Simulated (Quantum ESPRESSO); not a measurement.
# ZrN(001), 4 layers against a metal electrode: a series in the charge of the slab, part 2 of 4

Aim: how the results for ZrN(001), 4 layers against a metal electrode change with the charge of the slab.

Quantum ESPRESSO 7.5; plane-wave DFT, PBE, GBRV ultrasoft pseudopotentials.

So far. Step 2 (Variable-cell relaxation of the reference):  The last row is no step: it is a fresh SCF in the final cell with a new plane-wave basis, +0 meV from the row before.

## Step 3: Relaxation with pw.x of the reference

What the set-up leaves free in this member is relaxed.

System of this step: ZrN(001), 4 layers. The cell holds 8 atoms: 4 Zr and 4 N. Its edges and angles: a = 3.247 Å, b = 3.247 Å, c = 21.888 Å, α = 90.0°, β = 90.0°, γ = 90.0°. It derives from ZrN. Vacuum lies along c.

File ref.relax.in:

```
&control
  prefix = 'ref.relax'
  outdir = './out'
  pseudo_dir = './pseudo'
  nstep = 40
  forc_conv_thr = 0.001
  calculation = 'relax'
/
&system
  ibrav = 0
  nat = 8
  ntyp = 2
  ecutwfc = 40
  ecutrho = 200
  occupations = 'smearing'
  smearing = 'mv'
  degauss = 0.02
/
&electrons
  conv_thr = 1e-08
  mixing_beta = 0.4
  electron_maxstep = 120
  mixing_mode = 'local-TF'
/
&ions
/
ATOMIC_SPECIES
  Zr  91.2240  zr_pbe_v1.uspp.F.UPF
  N   14.0070  n_pbe_v1.2.uspp.F.UPF
CELL_PARAMETERS angstrom
  3.24679506700000 0.00000000000000 0.00000000000000
  0.00000000000000 3.24679506700000 0.00000000000000
  0.00000000000000 0.00000000000000 21.88792519219565
ATOMIC_POSITIONS crystal
  Zr  0.000000000000 0.000000000000 0.342465753425
  N   0.500000000000 0.500000000000 0.342465753425
  Zr  0.500000000000 0.500000000000 0.447488584475
  N   0.000000000000 0.000000000000 0.447488584475
  Zr  0.000000000000 0.000000000000 0.552511415525
  N   0.500000000000 0.500000000000 0.552511415525
  Zr  0.500000000000 0.500000000000 0.657534246575
  N   0.000000000000 0.000000000000 0.657534246575
K_POINTS automatic
  8 8 1 0 0 0
```

On the command line:

```bash
$ OMP_NUM_THREADS=1 mpirun -n 4 pw.x -nk 4 -in ref.relax.in > ref.relax.out
```

Output:

```text
[banner, memory and clock lines left out]
Program PWSCF v.7.5 starts

          URL

     Message from routine setup:
     using ibrav=0 with symmetry is DISCOURAGED, use correct ibrav instead

     G-vector sticks info

     bravais-lattice index     =            0
     lattice parameter (alat)  =       6.1356  a.u.
     unit-cell volume          =    1557.0801 (a.u.)^3
     number of atoms/cell      =            8
     number of atomic types    =            2
     number of electrons       =        68.00
     number of Kohn-Sham states=           41
     kinetic-energy cutoff     =      40.0000  Ry
     charge density cutoff     =     200.0000  Ry
     scf convergence threshold =      1.0E-08
     mixing beta               =       0.4000
     number of iterations used =            8  local-TF  mixing
     energy convergence thresh.=      1.0E-04
     force convergence thresh. =      1.0E-03
     Exchange-correlation= SLA  PW   PBE  PBE
                           (   1   4   3   4   0   0   0)
     nstep                     =           40

     celldm(1)=   6.135553  celldm(2)=   0.000000  celldm(3)=   0.000000
     celldm(4)=   0.000000  celldm(5)=   0.000000  celldm(6)=   0.000000

     crystal axes: (cart. coord. in units of alat)
               a(1) = (   1.000000   0.000000   0.000000 )
               a(2) = (   0.000000   1.000000   0.000000 )
               a(3) = (   0.000000   0.000000   6.741394 )

     reciprocal axes: (cart. coord. in units 2 pi/alat)
               b(1) = (  1.000000  0.000000  0.000000 )
               b(2) = (  0.000000  1.000000  0.000000 )
               b(3) = (  0.000000  0.000000  0.148337 )

     PseudoPot. # 1 for Zr read from file:
     ./pseudo/zr_pbe_v1.uspp.F.UPF
     Pseudo is Ultrasoft + core correction, Zval = 12.0
     Generated by new atomic code, or converted to UPF format
     Using radial grid of  887 points,  6 beta functions with:
                l(1) =   0
                l(2) =   0
                l(3) =   1
                l(4) =   1
                l(5) =   2
                l(6) =   2
     Q(r) pseudized with  6 coefficients,  rinner =    1.200   1.200   1.200
                                                       1.200   1.200

     PseudoPot. # 2 for N  read from file:
     ./pseudo/n_pbe_v1.2.uspp.F.UPF
     Pseudo is Ultrasoft + core correction, Zval =  5.0
     Generated by new atomic code, or converted to UPF format
     Using radial grid of  729 points,  4 beta functions with:
                l(1) =   0
                l(2) =   0
                l(3) =   1
                l(4) =   1
     Q(r) pseudized with  8 coefficients,  rinner =    0.900   0.900   0.900

     atomic species   valence    mass     pseudopotential
     Zr               12.00    91.22400     Zr( 1.00)
     N                 5.00    14.00700     N ( 1.00)

     16 Sym. Ops., with inversion, found ( 8 have fractional translation)

   Cartesian axes

     site n.     atom                  positions (alat units)
         1        Zr     tau(   1) = (   0.0000000   0.0000000   2.3086966  )
         2        N      tau(   2) = (   0.5000000   0.5000000   2.3086966  )
         3        Zr     tau(   3) = (   0.5000000   0.5000000   3.0166969  )
         4        N      tau(   4) = (   0.0000000   0.0000000   3.0166969  )
         5        Zr     tau(   5) = (   0.0000000   0.0000000   3.7246972  )
         6        N      tau(   6) = (   0.5000000   0.5000000   3.7246972  )
         7        Zr     tau(   7) = (   0.5000000   0.5000000   4.4326975  )
         8        N      tau(   8) = (   0.0000000   0.0000000   4.4326975  )

     number of k points=    15  Marzari-Vanderbilt smearing, width (Ry)=  0.0200
                       cart. coord. in units 2pi/alat
        k(    1) = (   0.0000000   0.0000000   0.0000000), wk =   0.0312500
        k(    2) = (   0.0000000   0.1250000   0.0000000), wk =   0.1250000
        k(    3) = (   0.0000000   0.2500000   0.0000000), wk =   0.1250000
        k(    4) = (   0.0000000   0.3750000   0.0000000), wk =   0.1250000
        k(    5) = (   0.0000000  -0.5000000   0.0000000), wk =   0.0625000
        k(    6) = (   0.1250000   0.1250000   0.0000000), wk =   0.1250000
        k(    7) = (   0.1250000   0.2500000   0.0000000), wk =   0.2500000
        k(    8) = (   0.1250000   0.3750000   0.0000000), wk =   0.2500000
        k(    9) = (   0.1250000  -0.5000000   0.0000000), wk =   0.1250000
        k(   10) = (   0.2500000   0.2500000   0.0000000), wk =   0.1250000
        k(   11) = (   0.2500000   0.3750000   0.0000000), wk =   0.2500000
        k(   12) = (   0.2500000  -0.5000000   0.0000000), wk =   0.1250000
        k(   13) = (   0.3750000   0.3750000   0.0000000), wk =   0.1250000
        k(   14) = (   0.3750000  -0.5000000   0.0000000), wk =   0.1250000
        k(   15) = (  -0.5000000  -0.5000000   0.0000000), wk =   0.0312500

     Dense  grid:    74363 G-vectors     FFT dimensions: (  30,  30, 192)

     Smooth grid:    53327 G-vectors     FFT dimensions: (  30,  30, 180)

     Initial potential from superposition of free atoms

     starting charge      67.9914, renormalised to      68.0000

     negative rho (up, down):  2.460E-01 0.000E+00
     Starting wfcs are   68 randomized atomic wfcs

     per-process dynamical memory:    81.4 Mb

     Self-consistent Calculation

     iteration #  1     ecut=    40.00 Ry     beta= 0.40
     Davidson diagonalization with overlap
     ethr =  1.00E-02,  avg # of iterations =  2.0

     negative rho (up, down):  2.439E-01 0.000E+00

     total energy              =    -478.09511518 Ry
     estimated scf accuracy    <       3.67185462 Ry

     iteration #  2     ecut=    40.00 Ry     beta= 0.40
     Davidson diagonalization with overlap
     ethr =  5.40E-03,  avg # of iterations =  1.5

     negative rho (up, down):  2.456E-01 0.000E+00

     total energy              =    -477.91388373 Ry
     estimated scf accuracy    <       1.39006177 Ry

     iteration #  3     ecut=    40.00 Ry     beta= 0.40
     Davidson diagonalization with overlap
     ethr =  2.04E-03,  avg # of iterations =  2.1

     negative rho (up, down):  2.539E-01 0.000E+00

     total energy              =    -478.06731269 Ry
     estimated scf accuracy    <       0.38703308 Ry

     iteration #  4     ecut=    40.00 Ry     beta= 0.40
     Davidson diagonalization with overlap
     ethr =  5.69E-04,  avg # of iterations =  2.2

     negative rho (up, down):  2.627E-01 0.000E+00

     total energy              =    -478.04435605 Ry
     estimated scf accuracy    <       0.21214185 Ry

[...]
estimated scf accuracy    <          5.2E-10 Ry

     iteration # 12     ecut=    40.00 Ry     beta= 0.40
     Davidson diagonalization with overlap
     ethr =  6.30E-13,  avg # of iterations =  2.5

     negative rho (up, down):  2.520E-01 0.000E+00

     total energy              =    -478.06648606 Ry
     estimated scf accuracy    <          3.4E-10 Ry

     iteration # 13     ecut=    40.00 Ry     beta= 0.40
     Davidson diagonalization with overlap
     ethr =  4.95E-13,  avg # of iterations =  2.7

     negative rho (up, down):  2.520E-01 0.000E+00

     End of self-consistent calculation

          k = 0.0000 0.0000 0.0000 (  6643 PWs)   bands (ev):

   -43.5505 -43.5467 -43.3011 -43.1977 -22.0102 -21.9547 -21.5302 -21.4126
   -21.4126 -21.3661 -21.3661 -21.1981 -21.1981 -21.1006 -21.0401 -21.0401
    -9.8703  -9.5573  -8.8424  -8.7669   0.6440   0.8894   2.1915   2.3742
     2.6795   2.6795   2.7062   2.7062   2.8381   3.6164   3.7384   3.7384
     3.8201   3.8201   4.6856   5.5964   6.1655   6.1655   6.3951   7.0725
     7.9191

          k = 0.0000 0.1250 0.0000 (  6627 PWs)   bands (ev):

   -43.5421 -43.5390 -43.2921 -43.1959 -21.9872 -21.9730 -21.6462 -21.4943
   -21.3908 -21.3674 -21.3507 -21.3221 -21.1891 -21.1084 -21.0567 -21.0398
    -9.6768  -9.3945  -8.6645  -8.5952   0.5120   0.7663   1.6582   1.8452
     2.1710   2.1990   2.2502   2.3487   2.6911   2.8191   3.1960   3.2432
     4.0370   4.6330   5.4416   6.1098   6.1934   6.2987   6.5002   7.3033
     7.8431

          k = 0.0000 0.2500 0.0000 (  6652 PWs)   bands (ev):

   -43.5217 -43.5202 -43.2685 -43.1937 -22.0459 -21.9470 -21.8708 -21.7048
   -21.4854 -21.4647 -21.3355 -21.3121 -21.1765 -21.1664 -21.0568 -21.0438
    -9.1945  -8.9908  -8.2165  -8.1639  -0.0592   0.1234   0.8099   0.9956
     1.3208   1.3838   1.4321   1.5121   2.0862   2.1510   2.2503   2.2651
     5.4895   6.0494   6.1050   6.7104   6.8177   6.8739   7.4538   7.8247
     8.0627

          k = 0.0000 0.3750 0.0000 (  6654 PWs)   bands (ev):

   -43.5014 -43.5011 -43.2387 -43.1976 -22.1530 -22.0941 -21.9499 -21.9137
   -21.5929 -21.5314 -21.2759 -21.2703 -21.1757 -21.1359 -21.0991 -21.0620
    -8.6715  -8.5677  -7.7273  -7.6982  -0.8676  -0.7966   0.1333   0.1926
     0.6554   0.6958   0.8732   0.9048   1.5407   1.5436   1.8635   1.9106
     6.5676   7.2446   7.3572   7.3663   7.8213   8.2802   8.4291   8.5086
     8.6245

          k = 0.0000-0.5000 0.0000 (  6660 PWs)   bands (ev):

   -43.4931 -43.4931 -43.2127 -43.2127 -22.1907 -22.1907 -21.9965 -21.9965
   -21.5721 -21.5721 -21.2509 -21.2509 -21.1473 -21.1473 -21.0974 -21.0974
    -8.4100  -8.4100  -7.4984  -7.4984  -1.2005  -1.2005  -0.2110  -0.2110
     0.4305   0.4305   0.7674   0.7674   1.2862   1.2862   1.7922   1.7922
     7.1990   7.1990   8.1692   8.1692   8.5057   8.5057   8.8747   8.8747
     8.9533

          k = 0.1250 0.1250 0.0000 (  6615 PWs)   bands (ev):

   -43.5340 -43.5315 -43.2832 -43.1938 -21.9790 -21.9660 -21.6848 -21.4932
   -21.4777 -21.4375 -21.3465 -21.3193 -21.2623 -21.1092 -21.0947 -21.0370
    -9.5220  -9.2667  -8.5219  -8.4585   0.3915   0.6342   1.3317   1.4233
     1.7157   1.9718   2.0812   2.2005   2.3010   2.3859   2.8348   3.0283
     4.7367   5.3739   5.5869   6.1785   6.6445   6.7427   6.7665   7.5112
     7.6025

          k = 0.1250 0.2500 0.0000 (  6654 PWs)   bands (ev):

   -43.5144 -43.5132 -43.2598 -43.1904 -22.0239 -21.9344 -21.8407 -21.6919
   -21.5124 -21.5033 -21.4105 -21.3643 -21.2564 -21.1635 -21.1053 -21.0513
    -9.1485  -8.9630  -8.1757  -8.1281  -0.1254   0.0136   0.6992   0.8631
     1.2242   1.3106   1.4344   1.5024   2.0302   2.2201   2.3575   2.5188
     5.2417   6.0729   6.5673   6.9030   7.3105   7.3249   7.3490   7.8606
     8.2274

          k = 0.1250 0.3750 0.0000 (  6657 PWs)   bands (ev):

   -43.4949 -43.4946 -43.2307 -43.1926 -22.1132 -22.0575 -21.9278 -21.8921
   -21.5946 -21.5569 -21.3712 -21.3340 -21.2197 -21.1715 -21.1293 -21.1029
    -8.7654  -8.6701  -7.8216  -7.7962  -0.6923  -0.6381   0.2340   0.3279
     0.8495   0.8633   0.9821   1.0166   1.7254   1.7540   2.0322   2.0462
     5.5377   6.8653   7.4306   7.6374   7.9503   8.1063   8.2298   8.5508
     8.7723

          k = 0.1250-0.5000 0.0000 (  6644 PWs)   bands (ev):

   -43.4868 -43.4868 -43.2061 -43.2061 -22.1477 -22.1477 -21.9735 -21.9735
   -21.5826 -21.5826 -21.3270 -21.3270 -21.1749 -21.1749 -21.1517 -21.1517
    -8.5771  -8.5771  -7.6645  -7.6645  -0.8891  -0.8891   0.0766   0.0766
     0.6429   0.6429   0.9030   0.9030   1.4778   1.4778   1.9412   1.9412
     6.2489   6.2489   7.6486   7.6486   8.5038   8.5038   9.1123   9.1124
     9.2622

          k = 0.2500 0.2500 0.0000 (  6639 PWs)   bands (ev):

   -43.4967 -43.4961 -43.2374 -43.1838 -21.9883 -21.9231 -21.7849 -21.6853
   -21.6643 -21.6077 -21.5379 -21.4134 -21.3598 -21.2245 -21.1602 -21.0823
    -9.0603  -8.9227  -8.1005  -8.0663  -0.2437  -0.1799   0.5160   0.9062
     1.1165   1.1728   1.3290   1.4924   2.0940   2.3864   2.4025   2.6752
     4.4645   6.6169   7.0272   7.2220   7.7767   7.8189   7.8397   8.3891
     8.7109

          k = 0.2500 0.3750 0.0000 (  6648 PWs)   bands (ev):

   -43.4790 -43.4789 -43.2107 -43.1814 -22.0115 -21.9772 -21.8652 -21.8496
   -21.6613 -21.6160 -21.5727 -21.4544 -21.3499 -21.2696 -21.1977 -21.1469
    -8.9973  -8.9246  -8.0562  -8.0390  -0.1964  -0.1873   0.5218   0.8956
     1.1463   1.2328   1.2430   1.3027   2.0996   2.1764   2.3997   2.4621
     4.3727   5.9718   6.4273   7.4007   8.2485   8.3693   8.6535   8.8288
     8.9312

          k = 0.2500-0.5000 0.0000 (  6658 PWs)   bands (ev):

   -43.4717 -43.4717 -43.1900 -43.1900 -22.0366 -22.0366 -21.9223 -21.9223
   -21.6373 -21.6373 -21.4836 -21.4836 -21.3111 -21.3111 -21.2026 -21.2026
    -8.9575  -8.9575  -8.0419  -8.0419  -0.1043  -0.1043   0.6832   0.6832
     1.1452   1.1452   1.3732   1.3732   1.9348   1.9348   2.3383   2.3383
     4.9920   4.9920   6.6809   6.6809   8.5412   8.5412   8.9139   8.9139
     9.7445

          k = 0.3750 0.3750 0.0000 (  6676 PWs)   bands (ev):

   -43.4631 -43.4631 -43.1883 -43.1724 -21.9441 -21.9128 -21.8734 -21.7743
   -21.7664 -21.7524 -21.6337 -21.5598 -21.3954 -21.3520 -21.2573 -21.2211
    -9.2285  -9.1888  -8.2951  -8.2865   0.3691   0.4751   0.9098   1.3617
     1.4059   1.4091   1.7401   1.7571   2.3459   2.4610   2.7108   2.8640
     3.6952   4.9049   6.0481   6.5763   8.1744   8.3152   8.8754   9.1340
     9.6424

          k = 0.3750-0.5000 0.0000 (  6692 PWs)   bands (ev):

   -43.4565 -43.4565 -43.1739 -43.1739 -21.9436 -21.9436 -21.8704 -21.8704
   -21.7338 -21.7338 -21.5972 -21.5972 -21.3898 -21.3898 -21.2799 -21.2799
    -9.3116  -9.3116  -8.3919  -8.3919   0.7734   0.7734   1.2094   1.2094
     1.4467   1.4467   2.1450   2.1450   2.4529   2.4529   2.8045   2.8045
     4.0247   4.0247   6.0514   6.0514   8.1376   8.1376   9.1362   9.1362
    10.0865

          k =-0.5000-0.5000 0.0000 (  6712 PWs)   bands (ev):

   -43.4502 -43.4502 -43.1671 -43.1671 -21.9499 -21.9499 -21.8423 -21.8423
   -21.7547 -21.7547 -21.6193 -21.6193 -21.4041 -21.4041 -21.3319 -21.3319
    -9.4518  -9.4518  -8.5302  -8.5302   1.3094   1.3094   1.4235   1.4235
     1.4377   1.4377   2.3513   2.3513   2.7930   2.7930   3.2038   3.2038
     3.4632   3.4632   5.8763   5.8763   8.0287   8.0287   9.1192   9.1192
    10.1286

     the Fermi energy is     6.1976 ev

!    total energy              =    -478.06648606 Ry
     estimated scf accuracy    <          3.7E-11 Ry
     smearing contrib. (-TS)   =      -0.00361315 Ry
     internal energy E=F+TS    =    -478.06287291 Ry

     The total energy is F=E-TS. E is the sum of the following terms:
     one-electron contribution =   -3791.58092512 Ry
     hartree contribution      =    1909.66966895 Ry
     xc contribution           =     -93.01429088 Ry
     ewald contribution        =    1496.86267413 Ry

     convergence has been achieved in  13 iterations

     negative rho (up, down):  2.520E-01 0.000E+00

     Forces acting on atoms (cartesian axes, Ry/au):
```

Elapsed: 3.6 min, on 4 MPI ranks of AMD EPYC 9R14 (Zen 4), shared host; peak memory 0.67 GiB.

Relaxation path:

```tsv
step	energy less that of the first step (eV)	largest force (eV/Å)
1	0.0000	1.5012
2	-0.1240	1.1149
3	-0.2090	0.6037
4	-0.2370	0.2683
5	-0.2402	0.1891
6	-0.2434	0.0926
7	-0.2451	0.0851
8	-0.2459	0.0808
9	-0.2468	0.0767
10	-0.2475	0.0466
11	-0.2477	0.0210
```

The atoms that moved most (Å):

```tsv
atom	dx	dy	dz	length
Zr1	0.000	0.000	0.122	0.122
Zr7	0.000	0.000	-0.122	0.122
N4	0.000	0.000	-0.040	0.040
N6	0.000	0.000	0.040	0.040
Zr5	0.000	0.000	-0.040	0.040
Zr3	0.000	0.000	0.040	0.040
N8	0.000	0.000	0.030	0.030
N2	0.000	0.000	-0.030	0.030
```

The relaxation lowers the energy by 31 meV an atom.

Read from the output:

* free energy: -6504.4277 eV
* Fermi energy: 6.208 eV

(Part 2 of 4 ends here.)

[Logs are printed without paths, hosts, clocks, repeated set-up lines and the standing remarks that a program may print on its own settings, such as how far it seeks lower states.]

[Hosts, paths, dates, database ids (printed as entryN), source tags and the programs' standing remarks are cut or masked in the printed files.]

[Maps of the electrostatic potential energy from the unnamed code leave out the sawtooth potential of an applied field or a dipole correction, so their vacuum need not be flat; planar profiles and work functions include it.]
